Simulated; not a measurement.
# Gaps and decay in SnSe2/CdBr2 stacks

Wanted: band edges and complex bands along the stacking of SnSe2/CdBr2. The crystals are SnSe2 1T layers and CdBr2 1T layers, on a common net of side 3.84 Å (+0.0 % and -4.0 % against typed lattice constants near PBE's). Layer spacings come from each crystal relaxed along the normal on that net, and the joins take the mean spacing. The stacks are then relaxed. The first steps treat the bulk crystals alone. r2SCAN has lattice constants of its own, so the true strain differs.

Method: r2SCAN+D3(BJ) DFT, plane waves, PAW files, in the first sound run; inputs show where later runs differ.

Most raw output is cut from this account.

### Step 1. The structure

Symmetry: P-3m1, No. 164, trigonal system. The conventional cell has a = 3.840 Å, b = 3.840 Å, c = 6.140 Å, α = 90.00°, β = 90.00°, γ = 120.00°. Nearest to Se lie 3 Sn at 2.73 Å. Nearest to Sn lie 6 Se at 2.73 Å. Farther neighbours and most contacts between anions are not listed.

As a file:

```cif
data_structure
_symmetry_space_group_name_H-M 'P-3m1'
_symmetry_Int_Tables_number 164
_cell_length_a 3.8400
_cell_length_b 3.8400
_cell_length_c 6.1400
_cell_angle_alpha 90.000
_cell_angle_beta 90.000
_cell_angle_gamma 120.000
_cell_volume 78.41
loop_
_atom_site_label
_atom_site_type_symbol
_atom_site_symmetry_multiplicity
_atom_site_Wyckoff_symbol
_atom_site_fract_x
_atom_site_fract_y
_atom_site_fract_z
_atom_site_occupancy
Se1 Se 2 d 0.33333 0.66667 0.74104 1
Sn1 Sn 1 a 0.00000 0.00000 0.00000 1
```

### Step 2. Relaxing along the normal, strain 0, crystal SnSe2 1T layers

The crystal is held to the common net and relaxed along the normal.

input.yaml

```yaml
crystal:
  lattice:
    - [3.84, 0.0, 0.0]
    - [-1.92, 3.3255375505, 0.0]
    - [0.0, 0.0, 6.14]
  atoms:
    - { symbol: Se, position: [0.3333333333, 0.6666666667, 0.0] }
    - { symbol: Sn, position: [0.0, 0.0, 0.2589576547] }
    - { symbol: Se, position: [0.6666666667, 0.3333333333, 0.5179153094] }
kpoints:
  mp_grid: { grid: [8, 8, 4] }
scf:
  occupations: { method: fixed }
  max_iter: 120
hamiltonian:
  xc: r2scan
  dispersion: d3bj
output: {}
relax:
  f_tol: 0.01
  max_steps: 40
  cell: { fix: [a, b, angles] }
```

Started as:

```bash
$ dft run input.yaml --threads 4 --pin off --max-ram 10240MiB --backend cpu --events-out ev --progress --plain --runs-dir out
```

Run time: 7.5 s. Hardware: 4 threads of Intel Xeon Platinum 8488C (Sapphire Rapids), shared host; peak memory 0.69 GiB; 27 s of CPU time.

Step by step:

| step | energy less that of the first step (eV) | largest force component (eV/Å) | pressure (GPa) | volume (Å³) |
| --- | --- | --- | --- | --- |
| 1 | 0.0000 | 0.2394 | -0.94 | 78.41 |
| 2 | 0.0298 | 0.6275 | 1.83 | 79.33 |
| 3 | -0.0063 | 0.0105 | -0.32 | 78.96 |
| 4 | -0.0063 | 0.0026 | -0.32 | 79.16 |
| 5* | -0.0064 | 0.0026 | -0.32 | 79.16 |

Relaxation steps marked * repeat the geometry before them on a plane-wave basis chosen anew for their cell, so energy and pressure can jump there. Relaxation step 2 was tried and not accepted.

The run keeps the 12 symmetry operations that it works with, so distortions that break them were not tested.

| conventional cell, symmetrised | before | after | change |
| --- | --- | --- | --- |
| a (Å) | 3.840 | 3.840 | -0.0 % |
| b (Å) | 3.840 | 3.840 | -0.0 % |
| c (Å) | 6.140 | 6.199 | +1.0 % |
| volume (Å³/atom) | 26.14 | 26.39 | +1.0 % |

The atoms that moved most (Å, as changes of fractional coordinates times the final cell):

| atom | dx | dy | dz | length |
| --- | --- | --- | --- | --- |
| Se3 | 0.000 | 0.000 | -0.037 | 0.037 |
| Se1 | 0.000 | 0.000 | 0.037 | 0.037 |

The relaxed structure:

```cif
data_structure
_symmetry_space_group_name_H-M 'P 1'
_symmetry_Int_Tables_number 1
_cell_length_a 3.8400
_cell_length_b 3.8400
_cell_length_c 6.1989
_cell_angle_alpha 90.000
_cell_angle_beta 90.000
_cell_angle_gamma 120.000
_cell_volume 79.16
loop_
_atom_site_label
_atom_site_type_symbol
_atom_site_fract_x
_atom_site_fract_y
_atom_site_fract_z
_atom_site_occupancy
Se1 Se 0.33333 0.66667 0.00597 1
Sn2 Sn 0.00000 0.00000 0.25896 1
Se3 Se 0.66667 0.33333 0.51195 1
```

This step gave:

- free energy: -16996.6555 eV
- Fermi energy: 7.447 eV
- pressure: -0.3151 GPa

The relaxation ends with a largest force component of 0.0026 eV/Å.

### Step 3. Band edges, strain 0, crystal SnSe2 1T layers

This step: r2SCAN DFT, plane waves, PAW files.

The band edges of this cell are searched, off the mesh as well.

input.yaml

```yaml
crystal:
  lattice:
    - [3.84, 0.0, 0.0]
    - [-1.92, 3.3255375505, 0.0]
    - [0.0, 0.0, 6.1988564576]
  atoms:
    - { symbol: Se, position: [0.3333333333, 0.6666666667, 0.0059683442] }
    - { symbol: Sn, position: [0.0, 0.0, 0.2589576547] }
    - { symbol: Se, position: [0.6666666667, 0.3333333333, 0.5119469652] }
kpoints:
  mp_grid: { grid: [8, 8, 4] }
  band_path: { path: [VBM, CBM], npoints: 24 }
scf:
  occupations: { method: fixed }
  max_iter: 120
hamiltonian:
  xc: r2scan
output:
  eigenvalues: true
checkpoint:
  write: SnSe2.run
  compress: false
  write_wavefunctions: false
```

The job ended after 5.1 s (4 threads; peak memory 0.63 GiB; 18 s of CPU time).

This step gave:

```yaml
free_energy: -16996.1597 eV
gap_on_the_k_mesh: 1.043 eV
gap_on_path: 0.8898 eV, by band count; negative where bands overlap
edge_places_on_path: 0, 0.7258 1/A along the path
```

The electronic bands at the labelled points (eV, zero at the Fermi level (highest filled level under fixed occupations); # counts the bands kept):

| point | #3 | #4 | #5 | #6 | #7 | #8 | #9 | #10 |
| --- | --- | --- | --- | --- | --- | --- | --- | --- |
| VBM | -1.78 | -0.61 | -0.45 | 0.04 | 2.47 | 4.48 | 4.66 | 5.48 |
| halfway | -2.63 | -1.92 | -0.80 | -0.24 | 1.71 | 4.80 | 5.96 | 6.91 |
| CBM | -2.39 | -2.19 | -0.85 | -0.58 | 0.93 | 4.69 | 5.86 | 6.44 |

The searched edges give 0.890 eV, under the 1.04 eV of the mesh, which misses an edge.

### Step 4. Relaxing along the normal, strain -0.04, crystal CdBr2 1T layers

This step: r2SCAN+D3(BJ) DFT, plane waves, PAW files.

System of this step: CdBr2. The structure is trigonal, space group P-3m1 (No. 164). Conventional cell: a = 3.840 Å, b = 3.840 Å, c = 6.270 Å, α = 90.00°, β = 90.00°, γ = 120.00°. Nearest to Br lie 3 Cd at 2.71 Å. Nearest to Cd lie 6 Br at 2.71 Å. Farther neighbours and most contacts between anions are not listed.

input.yaml

```yaml
crystal:
  lattice:
    - [3.84, 0.0, 0.0]
    - [-1.92, 3.3255375505, 0.0]
    - [0.0, 0.0, 6.27]
  atoms:
    - { symbol: Br, position: [0.3333333333, 0.6666666667, 0.0] }
    - { symbol: Cd, position: [0.0, 0.0, 0.2472089314] }
    - { symbol: Br, position: [0.6666666667, 0.3333333333, 0.4944178628] }
kpoints:
  mp_grid: { grid: [8, 8, 4] }
scf:
  occupations: { method: fixed }
  max_iter: 120
hamiltonian:
  xc: r2scan
  dispersion: d3bj
output: {}
relax:
  f_tol: 0.01
  max_steps: 40
  cell: { fix: [a, b, angles] }
```

Elapsed: 6.9 s, on 4 threads; peak memory 0.68 GiB; 24 s of CPU time.

Step by step:

| step | energy less that of the first step (eV) | largest force component (eV/Å) | pressure (GPa) | volume (Å³) |
| --- | --- | --- | --- | --- |
| 1 | 0.0000 | 0.5839 | 4.80 | 80.07 |
| 2 | 0.0576 | 0.8574 | -0.54 | 80.96 |
| 3 | -0.0507 | 0.0122 | 2.00 | 81.85 |
| 4 | -0.0517 | 0.0068 | 1.83 | 82.65 |
| 5 | -0.0518 | 0.0007 | 1.79 | 82.94 |
| 6* | -0.0527 | 0.0006 | 1.80 | 82.94 |

Relaxation steps marked * repeat the geometry before them on a plane-wave basis chosen anew for their cell, so energy and pressure can jump there. Relaxation step 2 was tried and not accepted.

Forces are held to the 12 operations that the run works with; a distortion that breaks them can't arise in this run.

| conventional cell, symmetrised | before | after | change |
| --- | --- | --- | --- |
| a (Å) | 3.840 | 3.840 | -0.0 % |
| b (Å) | 3.840 | 3.840 | -0.0 % |
| c (Å) | 6.270 | 6.495 | +3.6 % |
| volume (Å³/atom) | 26.69 | 27.65 | +3.6 % |

The atoms that moved most (Å, as changes of fractional coordinates times the final cell):

| atom | dx | dy | dz | length |
| --- | --- | --- | --- | --- |
| Br1 | 0.000 | 0.000 | -0.032 | 0.032 |
| Br3 | 0.000 | 0.000 | 0.032 | 0.032 |

Final coordinates:

```xyz
3
Lattice="3.8400 0.0000 0.0000 -1.9200 3.3255 0.0000 0.0000 0.0000 6.4951" Properties=species:S:1:pos:R:3 pbc="T T T"
Br    0.0000    2.2170   -0.0318
Cd    0.0000    0.0000    1.6056
Br    1.9200    1.1085    3.2431
```

Numbers from this step:

```
free energy  : -13857.4243 eV
Fermi energy : 4.492 eV
pressure     : 1.801 GPa
```

The relaxation ends with a largest force component of 6.3e-4 eV/Å.

### Step 5. The bulk crystal and its band edges, strain -0.04, crystal CdBr2 1T layers

This step: r2SCAN DFT, plane waves, PAW files.

The band edges of the next crystal.

input.yaml

```yaml
crystal:
  lattice:
    - [3.84, 0.0, 0.0]
    - [-1.92, 3.3255375505, 0.0]
    - [0.0, 0.0, 6.4951109715]
  atoms:
    - { symbol: Br, position: [0.3333333333, 0.6666666667, -0.0048957034] }
    - { symbol: Cd, position: [0.0, 0.0, 0.2472089314] }
    - { symbol: Br, position: [0.6666666667, 0.3333333333, 0.4993135662] }
kpoints:
  mp_grid: { grid: [8, 8, 4] }
  band_path: { path: [VBM, CBM], npoints: 24 }
scf:
  occupations: { method: fixed }
  max_iter: 120
hamiltonian:
  xc: r2scan
output:
  eigenvalues: true
checkpoint:
  write: CdBr2.run
  compress: false
  write_wavefunctions: false
```

It took 2.9 s on 4 threads; peak memory 0.6 GiB.

This step gave:

```yaml
free_energy: -13857.0168 eV
gap_on_the_k_mesh: 3.513 eV
gap_on_path: 3.513 eV, by band count; negative where bands overlap
edge_places_on_path: 0, 0.4837 1/A along the path
```

The electronic bands at the labelled points (eV, zero at the Fermi level (highest filled level under fixed occupations); v1 is the highest filled band, c1 the lowest empty one):

| point | v4 | v3 | v2 | v1 | c1 | c2 |
| --- | --- | --- | --- | --- | --- | --- |
| VBM | -0.55 | -0.55 | 0.00 | 0.00 | 4.78 | 6.11 |
| halfway | -0.51 | -0.51 | -0.05 | -0.05 | 4.13 | 6.18 |
| CBM | -0.45 | -0.45 | -0.12 | -0.12 | 3.51 | 6.19 |

The searched edges give 3.51 eV, as on the mesh.

### Step 6. Relaxation, stack SnSe2 9 / CdBr2 3, atomic layers of each crystal 9×3

This step: r2SCAN+D3(BJ) DFT, plane waves, PAW files.

System of this step: SnSe2 (9) / CdBr2 (3). The cell holds 12 atoms: 6 Se, 3 Sn, 2 Br and 1 Cd. Cell: a = 3.840 Å, b = 3.840 Å, c = 25.092 Å, α = 90.0°, β = 90.0°, γ = 120.0°. Regions: 0: SnSe2, 9 atoms (6 Se and 3 Sn); 1: CdBr2, 3 atoms (2 Br and 1 Cd). The structure's axis is c.

The stack is relaxed at a fixed cell, since the spacings at the joins were only estimated. The total length stays as laid.

input.yaml

```yaml
crystal:
  lattice:
    - [3.84, 0.0, 0.0]
    - [-1.92, 3.3255375505, 0.0]
    - [0.0, 0.0, 25.0916803443]
  atoms:
    - { symbol: Se, position: [0.3333333333, 0.6666666667, 0.0] }
    - { symbol: Sn, position: [0.0, 0.0, 0.0625005739] }
    - { symbol: Se, position: [0.6666666667, 0.3333333333, 0.1250011478] }
    - { symbol: Se, position: [0.3333333333, 0.6666666667, 0.2470482795] }
    - { symbol: Sn, position: [0.0, 0.0, 0.3095488533] }
    - { symbol: Se, position: [0.6666666667, 0.3333333333, 0.3720494272] }
    - { symbol: Se, position: [0.3333333333, 0.6666666667, 0.4940965589] }
    - { symbol: Sn, position: [0.0, 0.0, 0.5565971328] }
    - { symbol: Se, position: [0.6666666667, 0.3333333333, 0.6190977067] }
    - { symbol: Br, position: [0.3333333333, 0.6666666667, 0.7442902673] }
    - { symbol: Cd, position: [0.0, 0.0, 0.8095488533] }
    - { symbol: Br, position: [0.6666666667, 0.3333333333, 0.8748074393] }
kpoints:
  mp_grid: { grid: [8, 8, 2] }
scf:
  occupations: { method: fixed }
  max_iter: 120
hamiltonian:
  xc: r2scan
  dispersion: d3bj
output:
  eigenvalues: false
  forces: true
relax:
  f_tol: 0.02
  max_steps: 40
```

The job ended after 31 s (4 threads; peak memory 2.2 GiB).

The steps of the relaxation:

| step | energy less that of the first step (eV) | largest force component (eV/Å) |
| --- | --- | --- |
| 1 | 0.0000 | 0.0274 |
| 2 | 0.0022 | 0.0629 |
| 3 | -0.0009 | 0.0064 |

Relaxation step 2 was tried and not accepted.

Forces are held to the 12 operations that the run works with; a distortion that breaks them can't arise in this run.

The atoms that moved most (Å):

| atom | dx | dy | dz | length |
| --- | --- | --- | --- | --- |
| Se9 | 0.000 | 0.000 | -0.035 | 0.035 |
| Se1 | 0.000 | 0.000 | 0.035 | 0.035 |
| Sn8 | 0.000 | 0.000 | -0.034 | 0.034 |
| Sn2 | 0.000 | 0.000 | 0.034 | 0.034 |
| Se7 | 0.000 | 0.000 | -0.034 | 0.034 |
| Se3 | 0.000 | 0.000 | 0.034 | 0.034 |

Final coordinates:

```cif
data_structure
_symmetry_space_group_name_H-M 'P 1'
_symmetry_Int_Tables_number 1
_cell_length_a 3.8400
_cell_length_b 3.8400
_cell_length_c 25.0917
_cell_angle_alpha 90.000
_cell_angle_beta 90.000
_cell_angle_gamma 120.000
_cell_volume 320.42
loop_
_atom_site_label
_atom_site_type_symbol
_atom_site_fract_x
_atom_site_fract_y
_atom_site_fract_z
_atom_site_occupancy
Se1 Se 0.33333 0.66667 0.00140 1
Sn2 Sn 0.00000 0.00000 0.06385 1
Se3 Se 0.66667 0.33333 0.12634 1
Se4 Se 0.33333 0.66667 0.24710 1
Sn5 Sn 0.00000 0.00000 0.30955 1
Se6 Se 0.66667 0.33333 0.37199 1
Se7 Se 0.33333 0.66667 0.49276 1
Sn8 Sn 0.00000 0.00000 0.55525 1
Se9 Se 0.66667 0.33333 0.61770 1
Br10 Br 0.33333 0.66667 0.74438 1
Cd11 Cd 0.00000 0.00000 0.80955 1
Br12 Br 0.66667 0.33333 0.87472 1
```

Numbers from this step:

| Property | Result |
| --- | --- |
| free energy | -64847.3688 eV |
| Fermi energy | 6.909 eV |

The largest force component on a free atom ends at 0.0064 eV/Å.

### Step 7. Band edges of the superlattice, atomic layers of each crystal 9×3

This step: r2SCAN DFT, plane waves, PAW files.

The band edges of this cell are searched, off the mesh as well. The next step's energy window follows from its gap.

input.yaml

```yaml
crystal:
  lattice:
    - [3.84, 0.0, 0.0]
    - [-1.92, 3.3255375505, 0.0]
    - [0.0, 0.0, 25.0916803443]
  atoms:
    - { symbol: Se, position: [0.3333333333, 0.6666666667, 0.0014007828] }
    - { symbol: Sn, position: [0.0, 0.0, 0.0638480907] }
    - { symbol: Se, position: [0.6666666667, 0.3333333333, 0.1263386542] }
    - { symbol: Se, position: [0.3333333333, 0.6666666667, 0.2471027604] }
    - { symbol: Sn, position: [0.0, 0.0, 0.3095488533] }
    - { symbol: Se, position: [0.6666666667, 0.3333333333, 0.3719949463] }
    - { symbol: Se, position: [0.3333333333, 0.6666666667, 0.4927590524] }
    - { symbol: Sn, position: [0.0, 0.0, 0.555249616] }
    - { symbol: Se, position: [0.6666666667, 0.3333333333, 0.6176969239] }
    - { symbol: Br, position: [0.3333333333, 0.6666666667, 0.7443763379] }
    - { symbol: Cd, position: [0.0, 0.0, 0.8095488533] }
    - { symbol: Br, position: [0.6666666667, 0.3333333333, 0.8747213687] }
kpoints:
  mp_grid: { grid: [8, 8, 2] }
  band_path: { path: [VBM, CBM], npoints: 24 }
scf:
  occupations: { method: fixed }
  max_iter: 120
hamiltonian:
  xc: r2scan
output:
  eigenvalues: true
  write_potential: true
  write_density: true
  volumetric_format: npy
  elf: true
```

It took 81 s on 4 threads; peak memory 2.2 GiB; 5.2 min of CPU time.

This step gave:

| Quantity | Value |
| --- | --- |
| free energy | -64845.4775 eV |
| gap on the k-mesh | 1.060 eV |
| gap on path | 1.052 eV, by band count; negative where bands overlap |
| edge places on path | 0, 0.6250 1/A along the path |

Electronic bands along the path, in eV, zero at the Fermi level (highest filled level under fixed occupations); v1 is the highest filled band, c1 the lowest empty one:

| point | v4 | v3 | v2 | v1 | c1 | c2 | c3 | c4 |
| --- | --- | --- | --- | --- | --- | --- | --- | --- |
| VBM | -0.18 | -0.12 | -0.08 | 0.01 | 2.46 | 2.57 | 2.72 | 3.57 |
| halfway | -0.40 | -0.31 | -0.25 | -0.13 | 1.48 | 1.75 | 1.92 | 3.61 |
| CBM | -0.66 | -0.55 | -0.39 | -0.25 | 1.06 | 1.15 | 1.37 | 3.15 |

ELF in the ca plane at fractional y = 0.000, with atoms of Sn and Cd within 0.2 Å of it. It is the smooth field of the valence electrons, not physical close to the nuclei.

Values, 6 rows by 16 columns, each cell a mean:
```
0.23 0.11 0.22 0.13 0.02 0.04 0.20 0.14 0.18 0.17 0.03 0.03 0.17 0.18 0.15 0.20
0.48 0.26 0.39 0.48 0.12 0.27 0.50 0.29 0.33 0.50 0.19 0.19 0.50 0.33 0.29 0.50
0.64 0.23 0.49 0.70 0.24 0.50 0.68 0.30 0.39 0.69 0.37 0.37 0.69 0.39 0.30 0.68
0.63 0.25 0.48 0.67 0.22 0.46 0.66 0.31 0.40 0.67 0.33 0.34 0.67 0.39 0.31 0.66
0.38 0.24 0.32 0.35 0.08 0.18 0.39 0.26 0.29 0.38 0.12 0.12 0.38 0.29 0.26 0.39
0.21 0.06 0.19 0.10 0.01 0.02 0.18 0.11 0.15 0.14 0.02 0.02 0.14 0.15 0.11 0.18
```
Columns run along c (16.0 Å, from fractional 0.00 to 0.64 of the cell), rows up along a (3.8 Å). Atoms in or near the plane, at fractional coordinates: Sn at (0.06, 0.00), Sn at (0.31, 0.00), Sn at (0.56, 0.00).

Valence density in the ca plane at fractional y = 0.000, with atoms of Sn and Cd within 0.2 Å of it. It is the smooth field of the valence electrons, not physical close to the nuclei.

Values in e/Å³, 6 rows by 16 columns, each cell a mean:
```
 0  0  0  0  3  4  0  0  0  0  1 10  1  0  0  0
 0  0  0  0  0  0  0  0  0  0  0  1  0  0  0  0
 0  0  0  0  0  0  0  0  0  0  0  0  0  0  0  0
 0  0  0  0  0  0  0  0  0  0  0  0  0  0  0  0
 0  0  0  0  1  1  0  0  0  0  0  2  0  0  0  0
 0  0  0  0  4  6  0  0  0  0  1 15  1  0  0  0
```
Columns run along c (16.0 Å, from fractional 0.36 to 1.00 of the cell), rows up along a (3.8 Å). Atoms in or near the plane, at fractional coordinates: Sn at (0.56, 0.00), Cd at (0.81, 0.00).

Electrostatic potential energy in the ca plane at fractional y = 0.000, with atoms of Sn and Cd within 0.2 Å of it. With pseudopotentials it is smooth inside the atoms' cores, unlike the true potential.

Ten even steps from '0' (-11 eV) to '9' (26 eV), each cell a mean:
```
53059811456666665530598114566666655305981145
54101003556666665541010035566666655410100355
55421234555666665554212345556666655542123455
45554455455666655455544554556666554555445545
44555554445566654445555544455666544455555544
44555555445566654445555554455666544455555544
55443445555666655554434455556666555544344555
54300024556666665543000245566666655430002455
53026402456666665530264024566666665302650245
52079921456666665520799214566666655307992145
```
Columns run along c (16.0 Å, from fractional 0.00 to 0.64 of the cell; values clipped at the 3rd and 97th percentile), rows up along a (3.8 Å). Atoms in or near the plane, at fractional coordinates: Sn at (0.06, 0.00), Sn at (0.31, 0.00), Sn at (0.56, 0.00).

The searched edges give 1.05 eV, against 1.06 eV on the mesh.

(Continued in part 2 of 3.)

[Logs are printed without paths, hosts, clocks, repeated set-up lines and the standing remarks that a program may print on its own settings, such as how far it seeks lower states.]

[Hosts, paths, dates, database ids (printed as entryN), source tags and the programs' standing remarks are cut or masked in the printed files.]
